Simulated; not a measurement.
```cif
data_batl
_symmetry_space_group_name_H-M 'Fd-3m:1'
_symmetry_Int_Tables_number 227
_cell_length_a 8.4000
_cell_length_b 8.4000
_cell_length_c 8.4000
_cell_angle_alpha 90.000
_cell_angle_beta 90.000
_cell_angle_gamma 90.000
_cell_volume 592.71
loop_
_atom_site_label
_atom_site_type_symbol
_atom_site_symmetry_multiplicity
_atom_site_Wyckoff_symbol
_atom_site_fract_x
_atom_site_fract_y
_atom_site_fract_z
_atom_site_occupancy
Tl1 Tl 8 b 0.25000 0.75000 0.25000 1
Ba1 Ba 8 a 0.25000 0.25000 0.25000 1
_calc_subject 'BaTl: relaxing a made-up structure'
_calc_method 'DFT, r2SCAN, plane-wave PAW, files of the set soft_1, scalar-relativistic, no spin, cell and ions relaxed at zero pressure; PAW set soft_1'
_calc_program 'unnamed code'
_calc_settings 'cutoff 500 eV, 6×6×6 k-mesh, Fermi-Dirac occupations, smearing width 0.05 eV, PAW set soft 1'
_calc_cost '1 run, 7.1 s in all on 4 threads of Intel Xeon Platinum 8559C (Emerald Rapids), shared host (the runs of this entry)'
_calc_notes 'Spin-orbit coupling is left out, which can matter for elements this heavy.'
_calc_space_group_relaxed 'Fd-3m'
_calc_conventional_cell 'a = 8.400, b = 8.400, c = 8.400 Å; α = 90.0°, β = 90.0°, γ = 90.0°'
_calc_volume_per_atom '37.04 Å³ (guess 37.55)'
```

[Logs are printed without paths, hosts, clocks, repeated set-up lines and the standing remarks that a program may print on its own settings, such as how far it seeks lower states.]

[Hosts, paths, dates, database ids (printed as entryN), source tags and the programs' standing remarks are cut or masked in the printed files.]
